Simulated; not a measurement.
# HfO2 (P4_2/nmc): zone-centre modes under pressure

Aim: how do the optical modes of HfO2 (P4_2/nmc) move with volume?

Main program and level: unnamed code; DFT PBE, scalar-relativistic, plane waves, PAW; PAW set soft_1.

## Step 1: Set-up

Symmetry: P4_2/nmc, No. 137, tetragonal system. The conventional cell has a = 3.558 Å, b = 3.558 Å, c = 5.172 Å, α = 90.00°, β = 90.00°, γ = 90.00°. Nearest to O lie 4 Hf at 2.05 to 2.37 Å. Nearest to Hf lie 8 O at 2.05 to 2.37 Å. Farther neighbours and most contacts between anions are not listed.

## Step 2: A rough relaxation first

The start is far from rest, so a relaxation with loose tolerances brings it close first.

input.yaml reads:

```yaml
crystal:
  lattice:
    - [3.55801933, 0.0, 0.0]
    - [0.0, 3.55801933, 0.0]
    - [0.0, 0.0, 5.17186121]
  atoms:
    - { symbol: O, position: [0.0, 0.5, 0.69720788] }
    - { symbol: O, position: [0.5, 0.0, 0.80279212] }
    - { symbol: O, position: [0.5, 0.0, 0.30279212] }
    - { symbol: O, position: [0.0, 0.5, 0.19720788] }
    - { symbol: Hf, position: [0.5, 0.5, 0.5] }
    - { symbol: Hf, position: [0.0, 0.0, 0.0] }
kpoints:
  mp_grid: { grid: [6, 6, 4] }
hamiltonian:
  xc: pbe
  pseudopotentials: { kind: paw, paw: { folder: soft_1 } }
scf:
  occupations: { method: gaussian, width: 0.1 }
output:
  forces: true
  stress: true
  eigenvalues: true
relax:
  adjacent_minimum: "off"
  f_tol: 0.05
  max_steps: 80
  cell: { stress_tol: 0.5 }
```

Launch:

```sh
> dft run input.yaml --threads 8 --pin off --max-ram 16384MiB --backend cpu --events-out ev --progress --plain --runs-dir out
```

Numbers of over 12 decimals in the logs are rounded to 6 here.

The program printed:

```text
The last accepted step is kept in <dir> (removed where the run ends without a failure and the disk answers)
Engine: dft, aarch64-unknown-linux-gnu
Pseudopotentials: kind: paw
Pseudopotential: O, paw, valence charge 6, recommended cutoff 420 eV (normal), soft_1/O.paw
Pseudopotential: Hf, paw, valence charge 26, recommended cutoff 420 eV (normal), soft_1/Hf.paw
Functional definition: PBE
[...]
cell:  # Å, volume = 68.2387 Å³
    - [3.604249, 0, 0.0]
    - [0, 3.604249, 0.0]
    - [0.0, 0.0, 5.252928]
  atoms:
    - { symbol: O, position: [0, 0.500000, 0.694947] }
    - { symbol: O, position: [0.500000, 0, 0.805053] }
    - { symbol: O, position: [0.500000, 0, 0.305053] }
    - { symbol: O, position: [0, 0.500000, 0.194947] }
    - { symbol: Hf, position: [0.500000, 0.500000, 0.500000] }
    - { symbol: Hf, position: [0, 0, 1.1529914873083523e-19] }
[key lines of the parts left out:]
SCF converged after 5 iterations
Free energy (F): -33724.731722 eV
Fermi energy:    15.559558 eV
P = ⅓ Tr σ = 0.1061 GPa (1.061 kbar)
```

Elapsed: 3.5 s, on 8 threads of Arm Neoverse V2, shared host; peak memory 0.51 GiB; 24 s of CPU time.

Relaxation path:

```
step  energy less that of the first step (eV)  largest force component (eV/Å)  pressure (GPa)  volume (Å³)
   1                                   0.0000                          0.1419           10.10        65.47
   2                                  -0.0675                          0.0673           -1.71        68.67
   3                                  -0.0715                          0.0293           -0.16        68.24
  4*                                  -0.0819                          0.0280            0.11        68.24
```

Relaxation steps marked * repeat the geometry before them on a plane-wave basis chosen anew for their cell, so energy and pressure can jump there.

Forces are held to the 16 operations that the run works with; a distortion that breaks them can't arise in this run.

```
conventional cell, symmetrised  before  after  change
                         a (Å)   3.558  3.604  +1.3 %
                         b (Å)   3.558  3.604  +1.3 %
                         c (Å)   5.172  5.253  +1.6 %
              volume (Å³/atom)   10.91  11.37  +4.2 %
```

The atoms that moved most (Å, as changes of fractional coordinates times the final cell):

```
atom     dx     dy      dz  length
  O1  0.000  0.000  -0.012   0.012
  O4  0.000  0.000  -0.012   0.012
  O2  0.000  0.000   0.012   0.012
  O3  0.000  0.000   0.012   0.012
```

The relaxed structure:

```cif
data_structure
_symmetry_space_group_name_H-M 'P 1'
_symmetry_Int_Tables_number 1
_cell_length_a 3.6042
_cell_length_b 3.6042
_cell_length_c 5.2529
_cell_angle_alpha 90.000
_cell_angle_beta 90.000
_cell_angle_gamma 90.000
_cell_volume 68.24
loop_
_atom_site_label
_atom_site_type_symbol
_atom_site_fract_x
_atom_site_fract_y
_atom_site_fract_z
_atom_site_occupancy
O1 O 0.00000 0.50000 0.69495 1
O2 O 0.50000 0.00000 0.80505 1
O3 O 0.50000 0.00000 0.30505 1
O4 O 0.00000 0.50000 0.19495 1
Hf5 Hf 0.50000 0.50000 0.50000 1
Hf6 Hf 0.00000 0.00000 0.00000 1
```

A gap read on the k-mesh alone can miss the band edges.

This step gave:

```yaml
pressure: 0.1061 GPa
gap_on_the_k_mesh: 4.649 eV
volume_per_atom: 11.37 Å³
```

In this step the volume went from 10.91 to 11.37 Å³/atom.

## Step 3: Relaxation

Harmonic phonons are second derivatives at a point where the forces vanish, and they are wanted at zero stress, so atoms and cell are relaxed first.

input.yaml, the sections that differ from step 2:

```yaml
crystal:
  lattice:
    - [3.6042489734, 0.0, 0.0]
    - [0.0, 3.6042489734, 0.0]
    - [0.0, 0.0, 5.2529275943]
  atoms:
    - { symbol: O, position: [0.0, 0.5, 0.6949466344] }
    - { symbol: O, position: [0.5, 0.0, 0.8050533656] }
    - { symbol: O, position: [0.5, 0.0, 0.3050533656] }
    - { symbol: O, position: [0.0, 0.5, 0.1949466344] }
    - { symbol: Hf, position: [0.5, 0.5, 0.5] }
    - { symbol: Hf, position: [0.0, 0.0, 0.0] }
scf:
  occupations: { method: gaussian, width: 0.02 }
relax:
  adjacent_minimum: "off"
  f_tol: 0.005
  max_steps: 80
  cell: { stress_tol: 0.05 }
# kpoints, hamiltonian, output: as in step 2
```

The program printed:

```text
[...]
Crystal: 6 atoms, lattice volume = 68.239 Å³
Basis set: ecut = 420 eV, 1321 PW (Γ), exchange–correlation on 50×50×72 points (8 copies of the dense FFT grid, shifted against one another)
Bands: 46, of which v1, the nominal top of the filled ones, is band 38 counted from 1 (37 counted from 0)
Symmetry: 16 space group operations
[...]
k-points: 30 of 144
[...]
--- Relaxed structure (3 steps of the walk, 3 accepted, 1 SCFs on fresh bases) ---
[...]
cell:  # Å, volume = 68.4143 Å³
    - [3.604732, 0, 0]
    - [0, 3.604732, 0]
    - [0, 0, 5.265030]
  atoms:
    - { symbol: O, position: [0, 0.5, 0.693150] }
    - { symbol: O, position: [0.5, 0, 0.806850] }
    - { symbol: O, position: [0.5, 0, 0.306850] }
    - { symbol: O, position: [0, 0.5, 0.193150] }
    - { symbol: Hf, position: [0.5, 0.5, 0.500000] }
    - { symbol: Hf, position: [0, 0, 0] }
[key lines of the parts left out:]
SCF converged after 6 iterations
Free energy (F): -33724.732473 eV
Fermi energy:    15.511109 eV
P = ⅓ Tr σ = 0.0327 GPa (0.327 kbar)
```

Wall time 3.8 s (8 threads); peak memory 0.52 GiB; 26 s of CPU time.

The steps of the relaxation:

```
step  energy less that of the first step (eV)  largest force component (eV/Å)  pressure (GPa)  volume (Å³)
   1                                   0.0000                          0.0280            0.11        68.24
   2                                   0.0000                          0.0259           -0.09        68.34
   3                                  -0.0001                          0.0023            0.02        68.41
  4*                                  -0.0008                          0.0023            0.03        68.41
```

Relaxation steps marked * repeat the geometry before them on a plane-wave basis chosen anew for their cell, so energy and pressure can jump there.

Forces are held to the 16 operations that the run works with; a distortion that breaks them can't arise in this run.

```
conventional cell, symmetrised  before  after  change
                         a (Å)   3.604  3.605  +0.0 %
                         b (Å)   3.604  3.605  +0.0 %
                         c (Å)   5.253  5.265  +0.2 %
              volume (Å³/atom)   11.37  11.40  +0.3 %
```

Final coordinates:

```cif
data_structure
_symmetry_space_group_name_H-M 'P 1'
_symmetry_Int_Tables_number 1
_cell_length_a 3.6047
_cell_length_b 3.6047
_cell_length_c 5.2650
_cell_angle_alpha 90.000
_cell_angle_beta 90.000
_cell_angle_gamma 90.000
_cell_volume 68.41
loop_
_atom_site_label
_atom_site_type_symbol
_atom_site_fract_x
_atom_site_fract_y
_atom_site_fract_z
_atom_site_occupancy
O1 O 0.00000 0.50000 0.69315 1
O2 O 0.50000 0.00000 0.80685 1
O3 O 0.50000 0.00000 0.30685 1
O4 O 0.00000 0.50000 0.19315 1
Hf5 Hf 0.50000 0.50000 0.50000 1
Hf6 Hf 0.00000 0.00000 0.00000 1
```

This step gave:

| Item | Value |
| --- | --- |
| pressure | 0.03274 GPa |
| gap on the k-mesh | 4.672 eV |
| volume per atom | 11.40 Å³ |

In this step the volume went from 11.37 to 11.40 Å³/atom.

## Step 4: Tight relaxation

Phonons need small forces and stress, so the relaxation is finished with tight tolerances on 8×8×4 k points.

input.yaml reads:

```yaml
crystal:
  lattice:
    - [3.6047321135, 0.0, 0.0]
    - [0.0, 3.6047321135, 0.0]
    - [0.0, 0.0, 5.265030275]
  atoms:
    - { symbol: O, position: [0.0, 0.5, 0.6931501799] }
    - { symbol: O, position: [0.5, 0.0, 0.8068498201] }
    - { symbol: O, position: [0.5, 0.0, 0.3068498201] }
    - { symbol: O, position: [0.0, 0.5, 0.1931501799] }
    - { symbol: Hf, position: [0.5, 0.5, 0.5] }
    - { symbol: Hf, position: [0.0, 0.0, 0.0] }
kpoints:
  mp_grid: { grid: [8, 8, 4] }
hamiltonian:
  xc: pbe
  pseudopotentials: { kind: paw, paw: { folder: soft_1 } }
scf:
  occupations: { method: fixed }
output:
  forces: true
  stress: true
  eigenvalues: true
relax:
  adjacent_minimum: "off"
  f_tol: 0.001
  max_steps: 60
  cell: { stress_tol: 0.01 }
```

The program printed:

```text
[...]
Crystal: 6 atoms, lattice volume = 68.414 Å³
Basis set: ecut = 420 eV, 1321 PW (Γ), exchange–correlation on 50×50×72 points (8 copies of the dense FFT grid, shifted against one another)
Bands: 46, of which v1, the nominal top of the filled ones, is band 38 counted from 1 (37 counted from 0)
Symmetry: 16 space group operations
[...]
k-points: 45 of 256
[...]
cell:  # Å, volume = 68.4180 Å³
    - [3.604815, 0, 0.0]
    - [0, 3.604815, 0.0]
    - [0.0, 0.0, 5.265075]
  atoms:
    - { symbol: O, position: [0, 0.500000, 0.693219] }
    - { symbol: O, position: [0.500000, 0, 0.806781] }
    - { symbol: O, position: [0.500000, 0, 0.306781] }
    - { symbol: O, position: [0, 0.500000, 0.193219] }
    - { symbol: Hf, position: [0.500000, 0.500000, 0.500000] }
    - { symbol: Hf, position: [0, 0, 0] }
[key lines of the parts left out:]
SCF converged after 7 iterations
Free energy (F): -33724.732620 eV
Fermi energy:    13.175036 eV
P = ⅓ Tr σ = 0.0019 GPa (0.019 kbar)
```

The job ended after 8.3 s (8 threads; peak memory 0.55 GiB; 60 s of CPU time).

Little changed from the start: no atom moved by 0.005 Å and no cell edge by 0.1 %.

This step gave:

| Property | Result |
| --- | --- |
| pressure | 0.001907 GPa |
| gap on the k-mesh | 4.670 eV |

The largest force component left is 0.056 meV/Å and the pressure is 0.002 GPa, within the tolerances set. The cell now holds 11.40 Å³/atom.

(Continued in part 2 of 4.)

[Logs are printed without paths, hosts, clocks, repeated set-up lines and the standing remarks that a program may print on its own settings, such as how far it seeks lower states.]

[Hosts, paths, dates, database ids (printed as entryN), source tags and the programs' standing remarks are cut or masked in the printed files.]
